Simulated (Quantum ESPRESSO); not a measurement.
# The (110) face of zinc-blende ZnS (10-atom slab): surface electronic structure, part 4 of 5

Aim: the bands that angle-resolved photoemission would see on the (110) face of zinc-blende ZnS (10-atom slab), and the vacuum level.

Quantum ESPRESSO 7.5; DFT, PBEsol, plane waves, ultrasoft GBRV pseudopotentials, scalar-relativistic.

So far, gap on the k-mesh (eV): step 3 (self-consistent run) 2.38.

## (5) Projected DOS and spectra (continued)

Sums over each group's atoms; left-over states aren't shared out by site. Site centres, by row:

| group | element | shell | occupied states | centre of occupied part (eV) | centre up to the window's top (eV) |
| --- | --- | --- | --- | --- | --- |
| layer 1 | Zn | 4s | 0.773 | -5.228 | -0.1824 |
| layer 1 | S | 3p | 4.551 | -2.079 | -1.182 |
| layer 1 | Zn | 3d | 9.969 | -5.954 | -5.936 |
| layer 1 | S | 3s | 1.568 | -10.72 | -8.789 |
| layer 1 | Zn | 4p | 1.06 | -5.732 | 0.5064 |
| layer 2 | Zn | 4s | 0.7236 | -5.745 | 0.00942 |
| layer 2 | Zn | 4p | 1.254 | -5.884 | -1.273 |
| layer 2 | S | 3s | 1.504 | -11.45 | -8.812 |
| layer 2 | Zn | 3d | 9.964 | -5.816 | -5.798 |
| layer 2 | S | 3p | 4.53 | -2.781 | -1.955 |
| layer 3 | Zn | 4p | 1.259 | -5.972 | -1.599 |
| layer 3 | S | 3s | 1.515 | -11.29 | -8.65 |
| layer 3 | Zn | 4s | 0.7266 | -5.752 | 0.04792 |
| layer 3 | Zn | 3d | 9.967 | -5.929 | -5.911 |
| layer 3 | S | 3p | 4.52 | -2.651 | -1.745 |
| other layers | Zn | 4p | 2.314 | -5.814 | -0.2901 |
| other layers | S | 3s | 3.072 | -11.07 | -8.801 |
| other layers | Zn | 4s | 1.497 | -5.477 | -0.086 |
| other layers | Zn | 3d | 19.93 | -5.885 | -5.867 |
| other layers | S | 3p | 9.081 | -2.429 | -1.562 |

Window up to 6.1 eV. Shell moments, by row:

| element | shell | occupied states an atom | centre of occupied part (eV) | rms width of occupied part (eV) | centre up to the window's top (eV) | rms width up to the window's top (eV) |
| --- | --- | --- | --- | --- | --- | --- |
| Zn | 4p | 1.177 | -5.848 | 4.649 | -0.5241 | 6.186 |
| Zn | 4s | 0.744 | -5.531 | 3.443 | -0.05869 | 5.572 |
| S | 3s | 1.532 | -11.12 | 2.733 | -8.77 | 6.089 |
| S | 3p | 4.536 | -2.473 | 1.838 | -1.599 | 2.92 |
| Zn | 3d | 9.966 | -5.894 | 1.035 | -5.876 | 1.12 |

Shapes are the site's partial DOS without matrix elements, which overweights lines from ligand s bands. Emission peaks, by row:

| line | energy (eV) | height (%) |
| --- | --- | --- |
| S K-beta | -6.248 | 28.37 |
| S K-beta | -4.248 | 37.77 |
| S K-beta | -1.148 | 100 |
| S K-beta, E along x | -6.248 | 32.37 |
| S K-beta, E along x | -4.148 | 43.29 |
| S K-beta, E along x | -1.348 | 87.37 |
| S K-beta, E along y | -6.248 | 29.55 |
| S K-beta, E along y | -4.398 | 37.15 |
| S K-beta, E along y | -1.098 | 103.1 |
| S K-beta, E along z | -6.148 | 23.46 |
| S K-beta, E along z | -1.098 | 112.3 |
| S L2,3 | -11.95 | 100 |
| S L2,3 | -5.648 | 6.325 |
| S L2,3 | -4.398 | 5.018 |
| S L2,3 | -3.648 | 5.512 |
| Zn L-alpha | -5.998 | 100 |

Recipe: projected DOS times atomic cross section and asymmetry factor (linear light, 0° from the polarisation), occupied states only, a Lorentzian width of 0.05 eV growing by 0.05 eV per eV of binding energy, and a resolution of 0.2 eV. Each atom is damped by exp[−depth/(λ cos θ)], θ = 0° from the normal, λ from the universal curve. Curves are cut 10 eV under the photon energy, above any shell that the free atom's threshold puts out of reach, or at the lower edge of the window: 10.7 eV at 21.2 eV, 14.8 eV at 40.8 eV, 14.8 eV at 1486.7 eV, 14.8 eV at 2984.3 eV and 14.8 eV at 8047.8 eV. Matrix elements of the solid and inelastic losses aren't modelled, nor non-dipole terms, which matter above 3 keV.

How the area divides among the shells (%):

| shell | 21.2 eV | 40.8 eV | 1486.7 eV | 2984.3 eV | 8047.8 eV |
| --- | --- | --- | --- | --- | --- |
| Zn 4p | 1.5 | 0.4 | 1.0 | 1.6 | 1.6 |
| Zn 4s | 0.2 | 1.2 | 3.0 | 7.8 | 20.2 |
| S 3s | 0.0 | 11.6 | 15.0 | 31.4 | 56.2 |
| S 3p | 76.8 | 8.2 | 8.2 | 7.8 | 4.4 |
| Zn 3d | 21.5 | 78.7 | 72.9 | 51.4 | 17.7 |

## (6) Bands by layer

The bands are solved at chosen points on the fixed potential, and their plane-wave coefficients give each state's share by layer.

bands.in

```
&control
  calculation = 'bands'
  prefix = 'pes'
  outdir = './tmp'
  pseudo_dir = './pp'
  verbosity = 'high'
/
&system
  ibrav = 0
  nat = 10
  ntyp = 2
  ecutwfc = 40.0
  ecutrho = 200.0
  occupations = 'smearing'
  nbnd = 78
  smearing = 'fd'
  degauss = 0.00147
/
&electrons
  conv_thr = 6e-08
  mixing_beta = 0.3
  electron_maxstep = 120
  mixing_mode = 'local-TF'
  diago_full_acc = .true.
/
ATOMIC_SPECIES
S 32.0600 s_pbesol_v1.4.uspp.F.UPF
Zn 65.3800 zn_pbesol_v1.uspp.F.UPF
CELL_PARAMETERS angstrom
 3.824740460 0.000000000 0.000000000
 0.000000000 5.409001500 0.000000000
 0.000000000 0.000000000 21.949481740
ATOMIC_POSITIONS crystal
S 0.500000000 0.259494120 0.676596890
Zn 0.000000000 0.064948620 0.651319580
Zn 0.500000000 0.493274230 0.588773520
S 1.000000000 0.741510200 0.585040570
Zn 0.000000000 0.000000000 0.500000000
S 0.500000000 0.250000000 0.500000000
Zn 0.500000000 0.493274230 0.411226480
S 1.000000000 0.741510200 0.414959430
Zn 0.000000000 0.064948620 0.348680420
S 0.500000000 0.259494120 0.323403110
K_POINTS crystal
48
 0.50000000 0.00000000 0.00000000 1
 0.46428571 0.00000000 0.00000000 1
 0.42857143 0.00000000 0.00000000 1
 0.39285714 0.00000000 0.00000000 1
 0.35714286 0.00000000 0.00000000 1
 0.32142857 0.00000000 0.00000000 1
 ! [... 40 more points ...]
 0.50000000 0.10000000 0.00000000 1
 0.50000000 0.05000000 0.00000000 1
```

Run with:

```console
> OMP_NUM_THREADS=1 mpirun -n 4 pw.x -nk 4 -in bands.in > bands.out
```

The program printed:

```text
[banner, memory and clock lines left out]
Program PWSCF v.7.5 starts

          URL

     Atomic positions and unit cell read from directory:
     ./tmp/pes.save/

     Message from routine setup:
     using ibrav=0 with symmetry is DISCOURAGED, use correct ibrav instead

     G-vector sticks info

     bravais-lattice index     =            0
     lattice parameter (alat)  =       7.2277  a.u.
     unit-cell volume          =    3064.3611 (a.u.)^3
     number of atoms/cell      =           10
     number of atomic types    =            2
     number of electrons       =       130.00
     number of Kohn-Sham states=           78
     kinetic-energy cutoff     =      40.0000  Ry
     charge density cutoff     =     200.0000  Ry
     Exchange-correlation= SLA  PW   PSX  PSC
                           (   1   4  10   8   0   0   0)

     celldm(1)=   7.227712  celldm(2)=   0.000000  celldm(3)=   0.000000
     celldm(4)=   0.000000  celldm(5)=   0.000000  celldm(6)=   0.000000

     crystal axes: (cart. coord. in units of alat)
               a(1) = (   1.000000   0.000000   0.000000 )
               a(2) = (   0.000000   1.414214   0.000000 )
               a(3) = (   0.000000   0.000000   5.738816 )

     reciprocal axes: (cart. coord. in units 2 pi/alat)
               b(1) = (  1.000000  0.000000  0.000000 )
               b(2) = (  0.000000  0.707107  0.000000 )
               b(3) = (  0.000000  0.000000  0.174252 )

     PseudoPot. # 1 for S  read from file:
     ./pp/s_pbesol_v1.4.uspp.F.UPF
     Pseudo is Ultrasoft + core correction, Zval =  6.0
     Generated by new atomic code, or converted to UPF format
     Using radial grid of  907 points,  6 beta functions with:
                l(1) =   0
                l(2) =   0
                l(3) =   1
                l(4) =   1
                l(5) =   2
                l(6) =   2
     Q(r) pseudized with  8 coefficients,  rinner =    1.300   1.300   1.300
                                                       1.300   1.300

     PseudoPot. # 2 for Zn read from file:
     ./pp/zn_pbesol_v1.uspp.F.UPF
     Pseudo is Ultrasoft, Zval = 20.0
     Generated by new atomic code, or converted to UPF format
     Using radial grid of  943 points,  6 beta functions with:
                l(1) =   0
                l(2) =   0
                l(3) =   1
                l(4) =   1
                l(5) =   2
                l(6) =   2
     Q(r) pseudized with  8 coefficients,  rinner =    1.100   1.100   1.100
                                                       1.100   1.100

     atomic species   valence    mass     pseudopotential
     S                 6.00    32.06000     S ( 1.00)
     Zn               20.00    65.38000     Zn( 1.00)

      4 Sym. Ops. (no inversion) found

                                    s                        frac. trans.

      isym =  1     identity

 cryst.   s( 1) = (     1          0          0      )
                  (     0          1          0      )
                  (     0          0          1      )

 cart.    s( 1) = (  1.0000000  0.0000000  0.0000000 )
                  (  0.0000000  1.0000000  0.0000000 )
                  (  0.0000000  0.0000000  1.0000000 )

      isym =  2     180 deg rotation - cart. axis [0,1,0]

 cryst.   s( 2) = (    -1          0          0      )
                  (     0          1          0      )
                  (     0          0         -1      )

 cart.    s( 2) = ( -1.0000000  0.0000000  0.0000000 )
                  (  0.0000000  1.0000000  0.0000000 )
                  (  0.0000000  0.0000000 -1.0000000 )

      isym =  3     inv. 180 deg rotation - cart. axis [0,0,1]

 cryst.   s( 3) = (     1          0          0      )
                  (     0          1          0      )
                  (     0          0         -1      )

 cart.    s( 3) = (  1.0000000  0.0000000  0.0000000 )
                  (  0.0000000  1.0000000  0.0000000 )
                  (  0.0000000  0.0000000 -1.0000000 )

      isym =  4     inv. 180 deg rotation - cart. axis [1,0,0]

 cryst.   s( 4) = (    -1          0          0      )
                  (     0          1          0      )
                  (     0          0          1      )

 cart.    s( 4) = ( -1.0000000  0.0000000  0.0000000 )
                  (  0.0000000  1.0000000  0.0000000 )
                  (  0.0000000  0.0000000  1.0000000 )

   Cartesian axes

     site n.     atom                  positions (alat units)
         1        S      tau(   1) = (   0.5000000   0.3669802   3.8828651  )
         2        Zn     tau(   2) = (   0.0000000   0.0918512   3.7378032  )
         3        Zn     tau(   3) = (   0.5000000   0.6975953   3.3788629  )
         4        S      tau(   4) = (   1.0000000   1.0486541   3.3574402  )
         5        Zn     tau(   5) = (   0.0000000   0.0000000   2.8694080  )
         6        S      tau(   6) = (   0.5000000   0.3535535   2.8694080  )
         7        Zn     tau(   7) = (   0.5000000   0.6975953   2.3599531  )
         8        S      tau(   8) = (   1.0000000   1.0486541   2.3813758  )
         9        Zn     tau(   9) = (   0.0000000   0.0918512   2.0010128  )
        10        S      tau(  10) = (   0.5000000   0.3669802   1.8559509  )

   Crystallographic axes

     site n.     atom                  positions (cryst. coord.)
[...]
Smooth grid:   104855 G-vectors     FFT dimensions: (  30,  45, 180)

     Dynamical RAM for                 wfc:      15.58 MB

     Dynamical RAM for     wfc (w. buffer):      15.58 MB

     Dynamical RAM for           str. fact:       4.46 MB

     Dynamical RAM for           local pot:       0.00 MB

     Dynamical RAM for          nlocal pot:      35.96 MB

     Dynamical RAM for                qrad:       2.27 MB

     Dynamical RAM for          rho,v,vnew:      14.29 MB

     Dynamical RAM for           G-vectors:       9.17 MB

     Dynamical RAM for          h,s,v(r/c):       1.11 MB

     Dynamical RAM for          <psi|beta>:       0.21 MB

     Dynamical RAM for                 psi:      31.16 MB

     Dynamical RAM for                hpsi:      31.16 MB

     Dynamical RAM for                spsi:      31.16 MB

     Dynamical RAM for      wfcinit/wfcrot:      31.30 MB

     Dynamical RAM for           addusdens:     108.20 MB

     The potential is recalculated from file :
     ./tmp/pes.save/charge-density

     negative rho (up, down):  1.172E-03 0.000E+00
     Starting wfcs are   85 randomized atomic wfcs

     Band Structure Calculation
     Davidson diagonalization with overlap

     Computing kpt #:     1  of    12 on this pool

     Computing kpt #:     2  of    12 on this pool

     Computing kpt #:     3  of    12 on this pool

     Computing kpt #:     4  of    12 on this pool

     Computing kpt #:     5  of    12 on this pool

     Computing kpt #:     6  of    12 on this pool

     Computing kpt #:     7  of    12 on this pool

     Computing kpt #:     8  of    12 on this pool

     Computing kpt #:     9  of    12 on this pool

     Computing kpt #:    10  of    12 on this pool

     Computing kpt #:    11  of    12 on this pool

     Computing kpt #:    12  of    12 on this pool

     ethr =  4.62E-11,  avg # of iterations = 67.5

     End of band structure calculation

          k = 0.5000 0.0000 0.0000 ( 13082 PWs)   bands (ev):

  -125.2456-125.2456-125.2157-125.0995-125.0995 -79.6564 -79.6564 -79.5568
   -79.5449 -79.5449 -79.5401 -79.5375 -79.5202 -79.5202 -79.4460 -79.4460
   -79.4266 -79.4266 -79.4141 -79.4141 -12.8679 -12.6728 -12.6456 -12.1375
   -12.0956  -7.0560  -6.9771  -6.9636  -6.9062  -6.8452  -6.7764  -6.7475
    -6.7282  -6.7135  -6.6892  -6.6188  -6.6125  -6.6085  -6.5806  -6.5734
    -6.4847  -6.4652  -6.4164  -6.4078  -6.3915  -6.3808  -6.3535  -6.3269
    -6.3060  -6.2209  -4.8780  -4.8247  -4.6715  -4.5878  -4.5730  -3.3328
    -3.2567  -2.9152  -2.7381  -2.5959  -2.1641  -2.1047  -1.8803  -1.7198
    -1.2693   2.1210   3.0204   3.4964   3.5799   3.8385   4.0893   4.5293
     4.5513   5.1354   5.9576   6.0013   6.4503   6.8255

          k = 0.4643 0.0000 0.0000 ( 13070 PWs)   bands (ev):

  -125.2456-125.2456-125.2157-125.0995-125.0995 -79.6564 -79.6564 -79.5568
   -79.5449 -79.5449 -79.5401 -79.5375 -79.5202 -79.5202 -79.4460 -79.4460
   -79.4266 -79.4266 -79.4141 -79.4141 -12.8918 -12.6809 -12.6306 -12.1389
[...]
4.6599   5.1220   5.9257   6.0486   6.3964   6.9314

          k = 0.4286 0.0000 0.0000 ( 13072 PWs)   bands (ev):

  -125.2456-125.2456-125.2157-125.0995-125.0995 -79.6564 -79.6564 -79.5568
[...]
4.7531   5.0997   5.8401   6.1724   6.3410   6.8569

          k = 0.3929 0.0000 0.0000 ( 13086 PWs)   bands (ev):

  -125.2456-125.2456-125.2157-125.0995-125.0995 -79.6564 -79.6564 -79.5568
[...]
4.8167   5.1019   5.7380   6.3212   6.3276   6.6434

          k = 0.3571 0.0000 0.0000 ( 13074 PWs)   bands (ev):

  -125.2456-125.2456-125.2157-125.0995-125.0995 -79.6564 -79.6564 -79.5568
[...]
4.8580   5.1495   5.6541   6.2715   6.4174   6.4801

          k = 0.3214 0.0000 0.0000 ( 13084 PWs)   bands (ev):

  -125.2456-125.2456-125.2157-125.0995-125.0995 -79.6564 -79.6564 -79.5568
[...]
4.8976   5.2349   5.5939   6.1206   6.3346   6.4059

          k = 0.2857 0.0000 0.0000 ( 13078 PWs)   bands (ev):

  -125.2456-125.2456-125.2157-125.0995-125.0995 -79.6564 -79.6564 -79.5568
[...]
4.9556   5.3263   5.5383   5.9279   6.1702   6.3407

          k = 0.2500 0.0000 0.0000 ( 13071 PWs)   bands (ev):

  -125.2456-125.2456-125.2157-125.0995-125.0995 -79.6564 -79.6564 -79.5568
[...]
5.0002   5.3768   5.4700   5.7411   5.9828   6.2963

          k = 0.2143 0.0000 0.0000 ( 13081 PWs)   bands (ev):

  -125.2456-125.2456-125.2157-125.0995-125.0995 -79.6564 -79.6564 -79.5568
[...]
4.8925   5.3264   5.4123   5.6865   5.7927   6.2970

          k = 0.1786 0.0000 0.0000 ( 13107 PWs)   bands (ev):

  -125.2456-125.2456-125.2157-125.0995-125.0995 -79.6564 -79.6564 -79.5568
[...]
4.7254   5.1642   5.3473   5.6493   5.8099   6.2394

[...]
k = 0.5000 0.1768 0.0000 ( 13096 PWs)   bands (ev):

  -125.2456-125.2456-125.2157-125.0995-125.0995 -79.6564 -79.6564 -79.5568
[...]
4.5687   5.8012   6.1977   6.3586   7.3307   7.3952

          k = 0.5000 0.1414 0.0000 ( 13092 PWs)   bands (ev):

  -125.2456-125.2456-125.2157-125.0995-125.0995 -79.6564 -79.6564 -79.5568
[...]
4.4177   5.6124   6.2001   6.2285   7.1199   7.3024

          k = 0.5000 0.1061 0.0000 ( 13084 PWs)   bands (ev):

  -125.2456-125.2456-125.2157-125.0995-125.0995 -79.6564 -79.6564 -79.5568
[...]
4.3795   5.4277   6.1204   6.1520   6.8617   7.2031

          k = 0.5000 0.0707 0.0000 ( 13076 PWs)   bands (ev):

  -125.2456-125.2456-125.2157-125.0995-125.0995 -79.6564 -79.6564 -79.5568
[...]
4.4465   5.2737   6.0363   6.0818   6.6463   7.0285

          k = 0.5000 0.0354 0.0000 ( 13080 PWs)   bands (ev):

  -125.2456-125.2456-125.2157-125.0995-125.0995 -79.6564 -79.6564 -79.5568
[...]
-6.7285  -6.7131  -6.6904  -6.6203  -6.6105  -6.6082  -6.5800  -6.5715
    -6.4871  -6.4659  -6.4169  -6.4071  -6.3886  -6.3819  -6.3533  -6.3223
    -6.3046  -6.2178  -4.8836  -4.8479  -4.6890  -4.6059  -4.6050  -3.2897
    -3.2483  -2.8926  -2.7451  -2.6309  -2.1661  -2.0758  -1.8820  -1.7140
    -1.2675   2.1483   3.0178   3.5305   3.6012   3.8484   4.0821   4.4940
     4.5202   5.1714   5.9790   6.0235   6.5014   6.8814

     XML data file, pseudopotentials, collected wavefunctions

                                        0.00s GPU  (     739 calls)
```

Wall time 3.2 min (4 MPI ranks of Intel Xeon 6975P-C (Granite Rapids), shared host).

A(k,E), total over k along the path and E. Zero: valence-band maximum.

Values in eV⁻¹, 12 rows by 16 columns, each cell a mean:
```
2.4 2.7 3.2 2.8 3.2 3.3 3.5 3.7 3.8 4.0 3.5 3.6 2.6 2.1 2.2 2.2
2.5 2.5 3.4 4.0 3.0 2.7 2.2 2.2 2.3 2.4 2.6 2.9 3.1 2.7 1.9 2.4
3.6 3.7 3.1 2.7 2.6 2.6 2.6 2.6 3.1 4.2 3.5 2.6 2.5 3.0 3.7 3.6
1.5 1.7 1.5 1.8 1.9 2.2 2.8 2.6 1.9 0.5 0.5 1.0 1.1 1.4 1.7 1.5
0.6 0.2 0.2 0.3 0.9 0.8 0.3 0.2 0.2 0.1 0.1 0.1 0.2 0.2 0.2 0.6
0.2 0.2 0.2 0.2 0.3 0.3 0.2 0.2 0.2 0.2 0.2 0.1 0.1 0.1 0.1 0.2
0.4 0.5 0.9 1.9 3.1 3.1 2.3 1.4 1.2 1.1 0.8 0.6 0.6 0.5 0.4 0.4
3.3 3.5 3.5 3.5 2.7 3.1 4.6 6.7 6.9 4.9 4.3 3.7 3.9 3.8 3.5 3.4
3.9 3.5 4.0 3.9 3.8 3.5 2.9 1.7 1.7 3.1 3.1 3.3 3.4 3.9 4.4 4.1
2.2 3.4 3.2 2.4 2.0 1.8 1.5 1.7 1.8 2.2 2.1 1.9 1.4 1.2 1.1 1.7
3.9 2.8 2.2 2.0 2.1 2.2 2.2 1.7 1.7 2.2 3.3 3.5 2.7 3.1 4.0 4.2
6.6 6.6 6.3 6.0 6.0 5.9 5.9 6.2 6.3 6.1 6.1 7.5 9.0 8.4 7.1 6.6
```
Columns: k along the path (Å⁻¹) from 0 to 2.80; rows upwards: E (eV) from -5.80 to 6.98.

(Continued in part 5 of 5.)

[Logs are printed without paths, hosts, clocks, repeated set-up lines and the standing remarks that a program may print on its own settings, such as how far it seeks lower states.]

[Hosts, paths, dates, database ids (printed as entryN), source tags and the programs' standing remarks are cut or masked in the printed files.]

[Maps of the electrostatic potential energy from the unnamed code leave out the sawtooth potential of an applied field or a dipole correction, so their vacuum need not be flat; work functions include it.]
